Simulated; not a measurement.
## Electron–phonon scattering in CoAg in the L10 ordering

The plan: relax CoAg in the L10 ordering, check its phonons, and, if the lattice is stable, compute its Eliashberg function and ρ(T).

Method: DFT PBEsol, scalar-relativistic, plane waves, PAW, in the first sound run; inputs show where later runs differ.

The structure was built from a prototype and need not be the compound's stable phase.

## Step 1: The structure

Symmetry: P4/mmm, No. 123, tetragonal system. The conventional cell has a = 2.712 Å, b = 2.712 Å, c = 3.835 Å, α = 90.00°, β = 90.00°, γ = 90.00°. Nearest to Ag lie 4 Ag at 2.71 Å and 8 Co at 2.71 Å. Nearest to Co lie 4 Co at 2.71 Å and 8 Ag at 2.71 Å. Farther neighbours are not listed.

## Step 2: Relaxation

Lattice constant and positions set the bands and the force constants, so the cell is relaxed first.

Contents of input.yaml:

```yaml
crystal:
  lattice:
    - [2.71206, 0.0, 0.0]
    - [0.0, 2.71206, 0.0]
    - [0.0, 0.0, 3.83547]
  atoms:
    - { symbol: Ag, position: [0.0, 0.0, 0.0] }
    - { symbol: Co, position: [0.5, 0.5, 0.5], spin: 1.85 }
kpoints:
  mp_grid: { grid: [10, 10, 8] }
hamiltonian:
  xc: pbesol
scf:
  occupations: { method: gaussian, width: 0.1 }
output:
  forces: true
  stress: true
  eigenvalues: true
  populations: true
magnetization:
  spin_polarized: true
relax:
  adjacent_minimum: "off"
  f_tol: 0.005
  max_steps: 80
  cell: { stress_tol: 0.05 }
```

Run with:

```sh
$ dft run input.yaml --threads 4 --pin off --max-ram 8192MiB --backend cpu --events-out ev --progress --plain --runs-dir out
```

Numbers of over 12 decimals in the logs are rounded to 6 here.

Log:

```text
Engine: dft, aarch64-unknown-linux-gnu
Pseudopotentials: kind: paw
Pseudopotential: Ag, paw, valence charge 19, recommended cutoff 420 eV (normal), Ag.paw
Pseudopotential: Co, paw, valence charge 17, recommended cutoff 420 eV (normal), Co.paw
Functional definition: PBEsol
  exchange = pbesol_x
  correlation = pbesol_c
Crystal: 2 atoms, lattice volume = 28.211 Å³
Basis set: ecut = 420 eV, 569 PW (Γ), exchange–correlation on 40×40×54 points (8 copies of the dense FFT grid, shifted against one another)
Bands: 23, of which v1, the nominal top of the filled ones, is band 18 counted from 1 (17 counted from 0)
Symmetry: 16 space group operations
Space group: P4/mmm (ITA 123), of the structure as read, at distance tolerance 3.0e-5 Å
Magnetic group: BNS 123.339 (UNI 999), of the structure as read, at distance tolerance 3.0e-5 Å
k-points: 105 of 800
Non-local potential: Ag, projectors of the file, l = 0: 3, l = 1: 2, l = 2: 2, l = 3: 1
Non-local potential: Co, projectors of the file, l = 0: 3, l = 1: 2, l = 2: 3, l = 3: 1
PAW form: soft (Blöchl's): semilocal exchange-correlation on the pseudo side does not see the compensation charge
PAW frozen core: Ag, regenerated for the run's functional, and the local potential with it (the file was generated under x = pbe(κ = 0.804, μ = 0.219515), c = pbe(β = 0.066725))
PAW frozen core: Co, regenerated for the run's functional, and the local potential with it (the file was generated under x = pbe(κ = 0.804, μ = 0.219515), c = pbe(β = 0.066725))
PAW one-centre angular grid: Ag, 590 points (default); XC on 64 Gauss nodes
PAW one-centre angular grid: Co, 590 points (default); XC on 64 Gauss nodes
Initial density: superposition of atomic densities (chi_scale 0.1, normalization cell)
Starting moments: Σ|m| = 1.85 μB on 1 of 2 sites
Initial wavefunctions: pseudopotential atomic-orbital guess
Functional: x = pbesol(κ = 0.804, μ = 0.123457), c = pbesol(β = 0.046)
SCF iter   1: F=—  HF=-12614.253747 eV  |F-HF|=—  |Δ(HF+E_count)|=         —  Δρ=7.01e-2 (↑5.99e-2 ↓7.01e-2)  dr2=6.14e0  dr2_m=7.70e-2  M=1.838 μB ∫|m|=1.946 μB  β_m=0.30  ethr=3.10e-3  ⟨swp⟩=4.8  Hψ=17780  notcnv=0
Mixer restart at iter 1: flushing history
preconditioner: auto → Kerker (q_TF=auto, 2.841 Å⁻¹)  [metal: Δε(μ)=0.002 eV  Ē_g=9.132 eV  σ=0.100 eV  W_gap=0.01  n_scr=14 (ndim 8)  ℏωp=31.3 eV  f_vac=0.000  D(μ)=2.62/eV (n_scr^D=36)]
spin=Collinear: Kerker preconditioning applied to the charge; magnetization (m = ρ↑ − ρ↓) channel mixes plain (no charge-response kernel on spin).
SCF iter   2: F=—  HF=-12614.088843 eV  |F-HF|=—  |Δ(HF+E_count)|=   1.65e-1  Δρ=3.57e-2 (↑2.95e-2 ↓3.57e-2)  dr2=1.78e0  dr2_m=3.34e-2  M=1.784 μB ∫|m|=1.929 μB  β_m=0.44  ethr=3.10e-3  ⟨swp⟩=2.3  Hψ=9135  notcnv=0  defer=80
SCF iter   3: F=—  HF=-12614.231091 eV  |F-HF|=—  |Δ(HF+E_count)|=   1.42e-1  Δρ=1.38e-2 (↑1.27e-2 ↓1.38e-2)  dr2=3.27e-1  dr2_m=2.95e-3  M=1.703 μB ∫|m|=1.902 μB  β_m=0.72  ethr=3.10e-3  ⟨swp⟩=2.1  Hψ=7717  notcnv=0  defer=82
SCF iter   4: F=—  HF=-12614.274612 eV  |F-HF|=—  |Δ(HF+E_count)|=   4.35e-2  Δρ=1.49e-2 (↑1.49e-2 ↓1.18e-2)  dr2=7.84e-2  dr2_m=1.17e-3  M=1.664 μB ∫|m|=1.895 μB  β_m=0.64  ethr=9.07e-4  ⟨swp⟩=2.9  Hψ=8511  notcnv=0  defer=69
SCF iter   5: F=—  HF=-12614.242657 eV  |F-HF|=—  |Δ(HF+E_count)|=         —  Δρ=3.57e-3 (↑3.57e-3 ↓3.54e-3)  dr2=9.25e-3  dr2_m=1.83e-4  M=1.656 μB ∫|m|=1.894 μB  β_m=0.64  ethr=2.18e-4  ⟨swp⟩=2.1  Hψ=8594  notcnv=0  defer=72
Mixer restart at iter 5: flushing history
SCF iter   6: F=—  HF=-12614.250455 eV  |F-HF|=—  |Δ(HF+E_count)|=   7.80e-3  Δρ=5.45e-3 (↑2.03e-3 ↓5.45e-3)  dr2=8.11e-3  dr2_m=1.04e-3  M=1.680 μB ∫|m|=1.916 μB  β_m=0.82  ethr=2.57e-5  ⟨swp⟩=2.6  Hψ=8409  notcnv=0  defer=72
SCF iter   7: F=—  HF=-12614.256812 eV  |F-HF|=—  |Δ(HF+E_count)|=   6.36e-3  Δρ=2.40e-3 (↑2.40e-3 ↓1.82e-3)  dr2=3.60e-4  dr2_m=9.19e-4  M=1.693 μB ∫|m|=1.929 μB  β_m=0.91  ethr=2.25e-5  ⟨swp⟩=2.0  Hψ=9478  notcnv=0  defer=72
SCF iter   8: F=—  HF=-12614.256950 eV  |F-HF|=—  |Δ(HF+E_count)|=   1.37e-4  Δρ=4.30e-3 (↑1.87e-3 ↓4.30e-3)  dr2=7.10e-3  dr2_m=4.30e-4  M=1.704 μB ∫|m|=1.941 μB  β_m=0.91  ethr=1.00e-6  ⟨swp⟩=2.1  Hψ=9265  notcnv=0  defer=72
SCF iter   9: F=—  HF=-12614.256165 eV  |F-HF|=—  |Δ(HF+E_count)|=   7.85e-4  Δρ=1.05e-3 (↑4.69e-4 ↓1.05e-3)  dr2=3.70e-4  dr2_m=3.52e-5  M=1.698 μB ∫|m|=1.935 μB  β_m=0.82  ethr=1.00e-6  ⟨swp⟩=2.2  Hψ=9155  notcnv=0  defer=72
SCF iter  10: F=—  HF=-12614.256157 eV  |F-HF|=—  |Δ(HF+E_count)|=   7.50e-6  Δρ=1.57e-4 (↑1.49e-4 ↓1.57e-4)  dr2=1.23e-5  dr2_m=3.78e-7  M=1.698 μB ∫|m|=1.935 μB  β_m=0.91  ethr=1.00e-6  ⟨swp⟩=2.1  Hψ=9453  notcnv=0  defer=71
SCF iter  11: F=—  HF=-12614.256154 eV  |F-HF|=—  |Δ(HF+E_count)|=   2.90e-6  Δρ=3.86e-5 (↑2.91e-5 ↓3.86e-5)  dr2=3.98e-7  dr2_m=2.28e-7  M=1.699 μB ∫|m|=1.936 μB  β_m=0.96  ethr=3.41e-8  ⟨swp⟩=2.2  Hψ=7102  notcnv=0  defer=71
SCF iter  12: F=—  HF=-12614.256155 eV  |F-HF|=—  |Δ(HF+E_count)|=   3.30e-8  Δρ=1.94e-5 (↑4.72e-6 ↓1.94e-5)  dr2=9.68e-8  dr2_m=2.44e-8  M=1.699 μB ∫|m|=1.936 μB  β_m=0.98  ethr=1.11e-9  ⟨swp⟩=2.2  Hψ=7371  notcnv=0  defer=71
SCF iter  13: F=—  HF=-12614.256154 eV  |F-HF|=—  |Δ(HF+E_count)|=   7.92e-9  Δρ=6.29e-6 (↑1.79e-6 ↓6.29e-6)  dr2=1.34e-8  dr2_m=2.57e-9  M=1.699 μB ∫|m|=1.936 μB  β_m=0.99  ethr=2.69e-10  ⟨swp⟩=2.4  Hψ=6517  notcnv=0  defer=71
SCF iter  14: F=-12614.256154 eV  HF=-12614.256154 eV  |F-HF|=1.96e-9  |Δ(HF+E_count)|=  1.07e-10  Δρ=2.82e-6 (↑7.82e-7 ↓2.82e-6)  dr2=2.47e-9  dr2_m=3.16e-10  M=1.699 μB ∫|m|=1.936 μB  ethr=3.72e-11  ⟨swp⟩=3.6  Hψ=15439  notcnv=0
SCF 1 converged in 14 iterations: F = -12614.256154 eV  dr2 = 2.47e-9
  greatest PAW one-centre occupation: 1.002 electrons in one spin orbital (limit 2), on the Co atom at site 1 (counted from 0), in its partial waves of l = 1
relax step   1: F+E_penalty+E_count = -12614.25615450 eV  Δ(F+E_penalty+E_count) = +0.000e0 eV  max|allowed force component| = 6.311e-30 eV/Å  Δτ_max = 0.0000 Å  P = -5.029 GPa  Ω = 28.211 Å³  (14 SCF iters, dr2 threshold 1.00e-7 eV, accepted)
Crystal: 2 atoms, lattice volume = 27.143 Å³
Basis set: ecut = 420 eV, 521 PW (Γ), exchange–correlation on 40×40×54 points (8 copies of the dense FFT grid, shifted against one another)
Initial density: handed on by an earlier stage of this run
Starting moments: Σ|m| = 1.85 μB on 1 of 2 sites; this step starts from the density that it was given
Initial wavefunctions: those handed on with the density
iter 1 solved again at ethr=4.57e-5 eV; its pass at ethr=3.10e-3 eV (dr2=1.65e-2 eV) is discarded
[...]
SCF 3 converged in 8 iterations: F = -12614.284105 eV  dr2 = 3.17e-8
relax step   3: F+E_penalty+E_count = -12614.28410486 eV  Δ(F+E_penalty+E_count) = -2.590e-3 eV  max|allowed force component| = 2.564e-29 eV/Å  Δτ_max = 0.0000 Å  P = +0.709 GPa  Ω = 27.174 Å³  energy of the carried Pulay correction = +6.262e-4 eV  (8 SCF iters, dr2 threshold 2.00e-7 eV, accepted)
[...]
relax step   4: F+E_penalty+E_count = -12614.28575865 eV  Δ(F+E_penalty+E_count) = -1.654e-3 eV  max|allowed force component| = 6.212e-30 eV/Å  Δτ_max = 0.0000 Å  P = +0.062 GPa  Ω = 27.340 Å³  energy of the carried Pulay correction = +5.244e-4 eV  (8 SCF iters, dr2 threshold 2.00e-7 eV, accepted)
[...]
relax step   5: F+E_penalty+E_count = -12614.28577284 eV  Δ(F+E_penalty+E_count) = -1.418e-5 eV  max|allowed force component| = 6.311e-30 eV/Å  Δτ_max = 0.0000 Å  P = +0.006 GPa  Ω = 27.357 Å³  energy of the carried Pulay correction = +5.137e-4 eV  (8 SCF iters, dr2 threshold 6.97e-8 eV, accepted)
Basis set: ecut = 420 eV, 529 PW (Γ), exchange–correlation on 36×36×54 points (8 copies of the dense FFT grid, shifted against one another)
Initial wavefunctions: pseudopotential atomic-orbital guess (no wavefunctions were taken with the density)
iter 1 solved again at ethr=1.29e-8 eV; its pass at ethr=3.10e-3 eV (dr2=4.66e-6 eV) is discarded
SCF iter   1: F=—  HF=-12614.285359 eV  |F-HF|=—  |Δ(HF+E_count)|=         —  Δρ=1.92e-4 (↑1.92e-4 ↓1.80e-4)  dr2=2.02e-6  dr2_m=1.58e-7  M=1.713 μB ∫|m|=1.924 μB  β_m=0.65  ethr=1.29e-8  ⟨swp⟩=3.4  Hψ=32770  notcnv=0
preconditioner: auto → none  [metal: Δε(μ)=0.003 eV  Ē_g=10.222 eV  σ=0.100 eV  W_gap=0.02  n_scr=6 (ndim 8)  ℏωp=31.7 eV  f_vac=0.000  D(μ)=2.02/eV (n_scr^D=20)]
SCF iter   2: F=—  HF=-12614.285378 eV  |F-HF|=—  |Δ(HF+E_count)|=   1.84e-5  Δρ=6.70e-5 (↑6.70e-5 ↓6.04e-5)  dr2=3.61e-7  dr2_m=6.01e-8  M=1.713 μB ∫|m|=1.924 μB  β_m=0.57  ethr=5.60e-9  ⟨swp⟩=2.9  Hψ=8522  notcnv=0
SCF iter   3: F=—  HF=-12614.285380 eV  |F-HF|=—  |Δ(HF+E_count)|=   2.63e-6  Δρ=3.19e-5 (↑3.19e-5 ↓2.87e-5)  dr2=2.21e-7  dr2_m=1.52e-8  M=1.713 μB ∫|m|=1.924 μB  β_m=0.50  ethr=1.00e-9  ⟨swp⟩=2.0  Hψ=8429  notcnv=0
SCF iter   4: F=—  HF=-12614.285381 eV  |F-HF|=—  |Δ(HF+E_count)|=   3.11e-7  Δρ=8.77e-6 (↑6.20e-6 ↓8.77e-6)  dr2=5.94e-9  dr2_m=6.06e-9  M=1.713 μB ∫|m|=1.924 μB  β_m=0.64  ethr=6.15e-10  ⟨swp⟩=2.0  Hψ=8240  notcnv=0
SCF iter   5: F=—  HF=-12614.285381 eV  |F-HF|=—  |Δ(HF+E_count)|=   2.77e-8  Δρ=5.83e-6 (↑3.68e-6 ↓5.83e-6)  dr2=2.03e-8  dr2_m=8.45e-10  M=1.713 μB ∫|m|=1.924 μB  β_m=0.64  ethr=1.65e-11  ⟨swp⟩=2.0  Hψ=8674  notcnv=0
SCF iter   6: F=—  HF=-12614.285381 eV  |F-HF|=—  |Δ(HF+E_count)|=   2.22e-9  Δρ=1.49e-6 (↑1.13e-6 ↓1.49e-6)  dr2=3.05e-10  dr2_m=3.26e-10  M=1.713 μB ∫|m|=1.924 μB  β_m=0.68  ethr=1.65e-11  ⟨swp⟩=2.0  Hψ=7630  notcnv=0
SCF iter   7: F=—  HF=-12614.285370 eV  |F-HF|=—  |Δ(HF+E_count)|=   1.10e-5  Δρ=6.03e-7 (↑6.03e-7 ↓4.31e-7)  dr2=2.44e-11  dr2_m=5.40e-11  M=1.713 μB ∫|m|=1.924 μB  β_m=0.81  ethr=1.00e-12  ⟨swp⟩=2.0  Hψ=8215  notcnv=0
SCF iter   8: F=—  HF=-12614.285370 eV  |F-HF|=—  |Δ(HF+E_count)|=  1.13e-10  Δρ=3.04e-7 (↑6.99e-8 ↓3.04e-7)  dr2=1.71e-11  dr2_m=6.93e-12  M=1.713 μB ∫|m|=1.924 μB  β_m=0.90  ethr=1.00e-12  ⟨swp⟩=1.0  Hψ=4831  notcnv=0
SCF iter   9: F=—  HF=-12614.285370 eV  |F-HF|=—  |Δ(HF+E_count)|=  2.18e-11  Δρ=2.14e-7 (↑3.84e-8 ↓2.14e-7)  dr2=8.85e-12  dr2_m=2.97e-12  M=1.713 μB ∫|m|=1.924 μB  β_m=0.95  ethr=1.00e-12  ⟨swp⟩=1.0  Hψ=4831  notcnv=0
SCF iter  10: F=—  HF=-12614.285370 eV  |F-HF|=—  |Δ(HF+E_count)|=  3.64e-12  Δρ=7.80e-8 (↑2.96e-8 ↓7.80e-8)  dr2=2.00e-12  dr2_m=1.93e-13  M=1.713 μB ∫|m|=1.924 μB  β_m=0.91  ethr=1.00e-12  ⟨swp⟩=1.3  Hψ=4914  notcnv=0
SCF iter  11: F=-12614.285370 eV  HF=-12614.285370 eV  |F-HF|=1.82e-12  |Δ(HF+E_count)|=  1.82e-12  Δρ=8.16e-8 (↑1.70e-8 ↓8.16e-8)  dr2=1.94e-12  dr2_m=3.15e-13  M=1.713 μB ∫|m|=1.924 μB  ethr=1.00e-12  ⟨swp⟩=3.1  Hψ=17371  notcnv=0
SCF 6 converged in 11 iterations: F = -12614.285370 eV  dr2 = 1.94e-12
relax step   6: F+E_penalty+E_count = -12614.28536961 eV  Δ(F+E_penalty+E_count) = +4.032e-4 eV  max|allowed force component| = 6.311e-30 eV/Å  Δτ_max = 0.0000 Å  P = +0.019 GPa  Ω = 27.357 Å³  stress off target by 4.60e-2 GPa  SCF on the basis re-selected at this cell (its energy is not comparable with the rows above)  (11 SCF iters)
basis re-selected at this cell: Δ(F+E_penalty+E_count) = +4.032e-4 eV, ΔP = +0.012 GPa vs the last step (what re-selecting the basis moved, of the pressure what is left beyond the Pulay correction that the steps carried, after the strain that the cell walked since its last selection, with what the two solves' SCF thresholds leave and, on support functions, any second-order correction that the steps lacked; it is no measure of the basis error at this ecutwfc). The dense FFT grid was sized anew with the basis: this SCF ran on 18×18×27 points, the steps before it on 20×20×27, so part of this shift can come from that change (see relax.cell in the input reference). [rest of the remark cut]
SCF converged after 11 iterations
Magnetization: 1.7130 μB (18.8565 up, 17.1435 down)
Absolute magnetization: 1.9267 μB (∫|ρ↑−ρ↓|, with the PAW one-centre terms)
Spin contamination: 0.0573 ħ² per cell (⟨S²⟩ above its minimum at these occupations)
Per-site moments (μB) at R_I (Å): [(0.020494, 1.086220), (1.768668, 1.086220)]
Free energy (F): -12614.285370 eV
Harris-Foulkes:  -12614.285370 eV  (|F-HF|=1.82e-12)
Internal energy: -12614.275291 eV  (E = F + TS)
E sigma→0 (E₀):  -12614.280331 eV
Entropy (-TS):   -0.010078 eV (-5.039 meV/atom)
Fermi energy:    18.384902 eV
--- Per-component energies (eV) ---
  E_band       = -469.340661
  E_kinetic    = 978.609813
  E_local      = -5016.396530  (includes V_loc(G=0)·N_el)
  E_nonlocal   = 542.027252
  E_hartree    = 2182.167592
  E_xc         = -340.766972
  E_vxc        = -438.012261  (∫ρ·V_xc dr)
  E_paw        = -5318.224413  (= ΣΔE_a)
  E_vpaw       = -899.904521  (= ΣTr[D̂ρ^β])
  E_aug_tail   = 0.000339  (compensation charges beyond the density's cutoff)
  E_ewald      = -5642.203532
  E_core_change = 0.511158  (= ΣΔE_core)
  E_smearing   = -0.010078  (= −TS)
  E_closure    = -0.000000  (closes the sum)
  Σ components = -12614.285370   (vs F -12614.285370, Δ=0.00e0)
--- Forces (eV/Å), atoms counted from 1 ---
  atom   1  Ag     0.00000000     0.00000000     0.00000000
  atom   2  Co    -0.00000000     0.00000000     0.00000000
  max |Σ_I F_I| component: 1.28e-29 eV/Å
--- Stress (GPa, compression-positive) ---
        0.005052       0.000000       0.000000
        0.000000       0.005052       0.000000
        0.000000       0.000000       0.045970
  P = ⅓ Tr σ = 0.0187 GPa (0.187 kbar)
--- Band table (eV; the first three rows and the last of 210) ---
  k-point 0 ↑: bands = [... 14 lower, 15.2909, 16.1032, 16.9200, 17.0307, 17.0307, 19.2959, 25.4331, 31.2624, ... 1 higher]
  k-point 1 ↑: bands = [... 14 lower, 15.2608, 16.0191, 16.9111, 16.9578, 16.9578, 18.4735, 26.5304, 31.5466, ... 1 higher]
  k-point 2 ↑: bands = [... 14 lower, 15.1873, 15.6760, 16.7779, 16.7779, 16.8893, 17.0502, 28.8812, 32.3624, ... 1 higher]
  k-point 104 ↓: bands = [... 14 lower, 16.7790, 16.7790, 18.1775, 19.3139, 25.2660, 25.2660, 25.3599, 25.3599, ... 1 higher]
--- Relaxed structure (5 steps of the walk, 5 accepted, 1 SCFs on fresh bases) ---
  F+E_penalty+E_count = -12614.28536961 eV   max|allowed force component| = 6.311e-30 eV/Å   (the final SCF, on the basis selected at the relaxed cell)
  cell:  # Å, volume = 27.3573 Å³
    - [2.633260, 0, 0.0]
    - [0, 2.633260, 0.0]
    - [0.0, 0.0, 3.945346]
  atoms:
    - { symbol: Ag, position: [0, 0, 0.0] }
    - { symbol: Co, position: [0.5, 0.5, 0.5] }
--- Löwdin populations: 2 sites ---
  site symbol       q [e]    m [muB]
     0     Ag     18.7858     0.0374
     1     Co     16.8094     1.7592
  spilling = 0.011246 (of n_electrons = 36.000000)
```

The job ended after 14 s (4 threads of Arm Neoverse V2, shared host; peak memory 0.42 GiB; 51 s of CPU time).

Relaxation path:

```csv
step,energy less that of the first step (eV),largest force component (eV/Å),pressure (GPa),volume (Å³)
1,0.0000,0.0000,-5.03,28.21
2,-0.0254,0.0000,0.72,27.14
3,-0.0280,0.0000,0.71,27.17
4,-0.0296,0.0000,0.06,27.34
5,-0.0296,0.0000,0.01,27.36
6*,-0.0292,0.0000,0.02,27.36
```

Relaxation steps marked * repeat the geometry before them on a plane-wave basis chosen anew for their cell, so energy and pressure can jump there.

Forces are held to the 16 operations that the run works with; a distortion that breaks them can't arise in this run.

```csv
"conventional cell, symmetrised",before,after,change
a (Å),2.712,2.633,-2.9 %
b (Å),2.712,2.633,-2.9 %
c (Å),3.835,3.945,+2.9 %
volume (Å³/atom),14.11,13.68,-3.0 %
```

Final coordinates:

```xyz
2
Lattice="2.6333 0.0000 0.0000 0.0000 2.6333 0.0000 0.0000 0.0000 3.9453" Properties=species:S:1:pos:R:3 pbc="T T T"
Ag    0.0000    0.0000    0.0000
Co    1.3166    1.3166    1.9727
```

This step gave:

| Item | Value |
| --- | --- |
| magnetization | 1.713 μB |
| absolute magnetization | 1.927 μB |
| site moments | 0.02049, 1.769 μB |
| pressure | 0.01869 GPa |
| volume per atom | 13.68 Å³ |
| metallic on mesh | yes |
| gap on the k-mesh | 0 eV |

The largest force is now zero by symmetry and the largest stress component 0.046 GPa.

## Step 3: Tight relaxation

No force is left; the cell is relaxed once more with another smearing and tight thresholds.

input.yaml, the sections that differ from step 2:

```yaml
crystal:
  lattice:
    - [2.6332604599, 0.0, 0.0]
    - [0.0, 2.6332604599, 0.0]
    - [0.0, 0.0, 3.9453464375]
  atoms:
    - { symbol: Ag, position: [0.0, 0.0, 0.0] }
    - { symbol: Co, position: [0.5, 0.5, 0.5], spin: 1.95 }
kpoints:
  mp_grid: { grid: [12, 12, 8] }
scf:
  occupations: { method: gaussian, width: 0.15 }
relax:
  adjacent_minimum: "off"
  f_tol: 0.001
  max_steps: 60
  cell: { stress_tol: 0.01 }
# hamiltonian, output, magnetization: as in step 2
```

Log:

```text
[the first part of the log is left out]
  E_ewald      = -5639.684362
  E_core_change = 0.511158  (= ΣΔE_core)
  E_smearing   = -0.025423  (= −TS)
  E_closure    = -0.000000  (closes the sum)
  Σ components = -12614.290082   (vs F -12614.290082, Δ=0.00e0)
[...]
--- Stress (GPa, compression-positive) ---
       -0.003881       0.000000       0.000000
        0.000000      -0.003881       0.000000
        0.000000       0.000000      -0.009161
  P = ⅓ Tr σ = -0.0056 GPa (-0.056 kbar)
--- Band table (eV; the first three rows and the last of 280) ---
[...]
--- Relaxed structure (4 steps of the walk, 4 accepted, 1 SCFs on fresh bases) ---
[...]
cell:  # Å, volume = 27.3953 Å³
    - [2.637957, 0.0, 0.0]
    - [0, 2.637957, 0.0]
    - [0.0, 0.0, 3.936776]
  atoms:
    - { symbol: Ag, position: [0, 0.0, 0.0] }
    - { symbol: Co, position: [0.5, 0.5, 0.500000] }
--- Löwdin populations: 2 sites ---
  site symbol       q [e]    m [muB]
     0     Ag     18.7896     0.0449
     1     Co     16.8043     1.7819
  spilling = 0.011279 (of n_electrons = 36.000000)
```

It took 14 s on 4 threads; peak memory 0.45 GiB; 53 s of CPU time.

Step by step:

```csv
step,energy less that of the first step (eV),largest force component (eV/Å),pressure (GPa),volume (Å³)
1,0.0000,0.0000,0.27,27.36
2,-0.0001,0.0000,-0.02,27.40
3,-0.0001,0.0000,-0.06,27.41
4,-0.0001,0.0000,-0.01,27.40
5,-0.0001,0.0000,-0.01,27.40
```

The log counts 1 steps on a newly chosen plane-wave basis, not all of them marked here; energy and pressure can jump at such steps.

```csv
"conventional cell, symmetrised",before,after,change
a (Å),2.633,2.638,+0.2 %
b (Å),2.633,2.638,+0.2 %
c (Å),3.945,3.937,-0.2 %
volume (Å³/atom),13.68,13.70,+0.1 %
```

Final coordinates:

```
Ag Co
1.0
     2.63796    0.00000    0.00000
     0.00000    2.63796    0.00000
     0.00000    0.00000    3.93678
Ag Co
1 1
Cartesian
  0.0000 0.0000 0.0000
  1.3190 1.3190 1.9684
```

Numbers from this step:

```
magnetization          : 1.746 μB
absolute magnetization : 1.946 μB
site moments           : 0.02581, 1.791 μB
pressure               : -0.005641 GPa
volume per atom        : 13.70 Å³
```

The largest force is now zero by symmetry and the largest stress component 0.0092 GPa, small enough for phonons.

(Part 1 of 4 ends here.)

[Logs are printed without paths, hosts, clocks, repeated set-up lines and the standing remarks that a program may print on its own settings, such as how far it seeks lower states.]

[Hosts, paths, dates, database ids (printed as entryN), source tags and the programs' standing remarks are cut or masked in the printed files.]
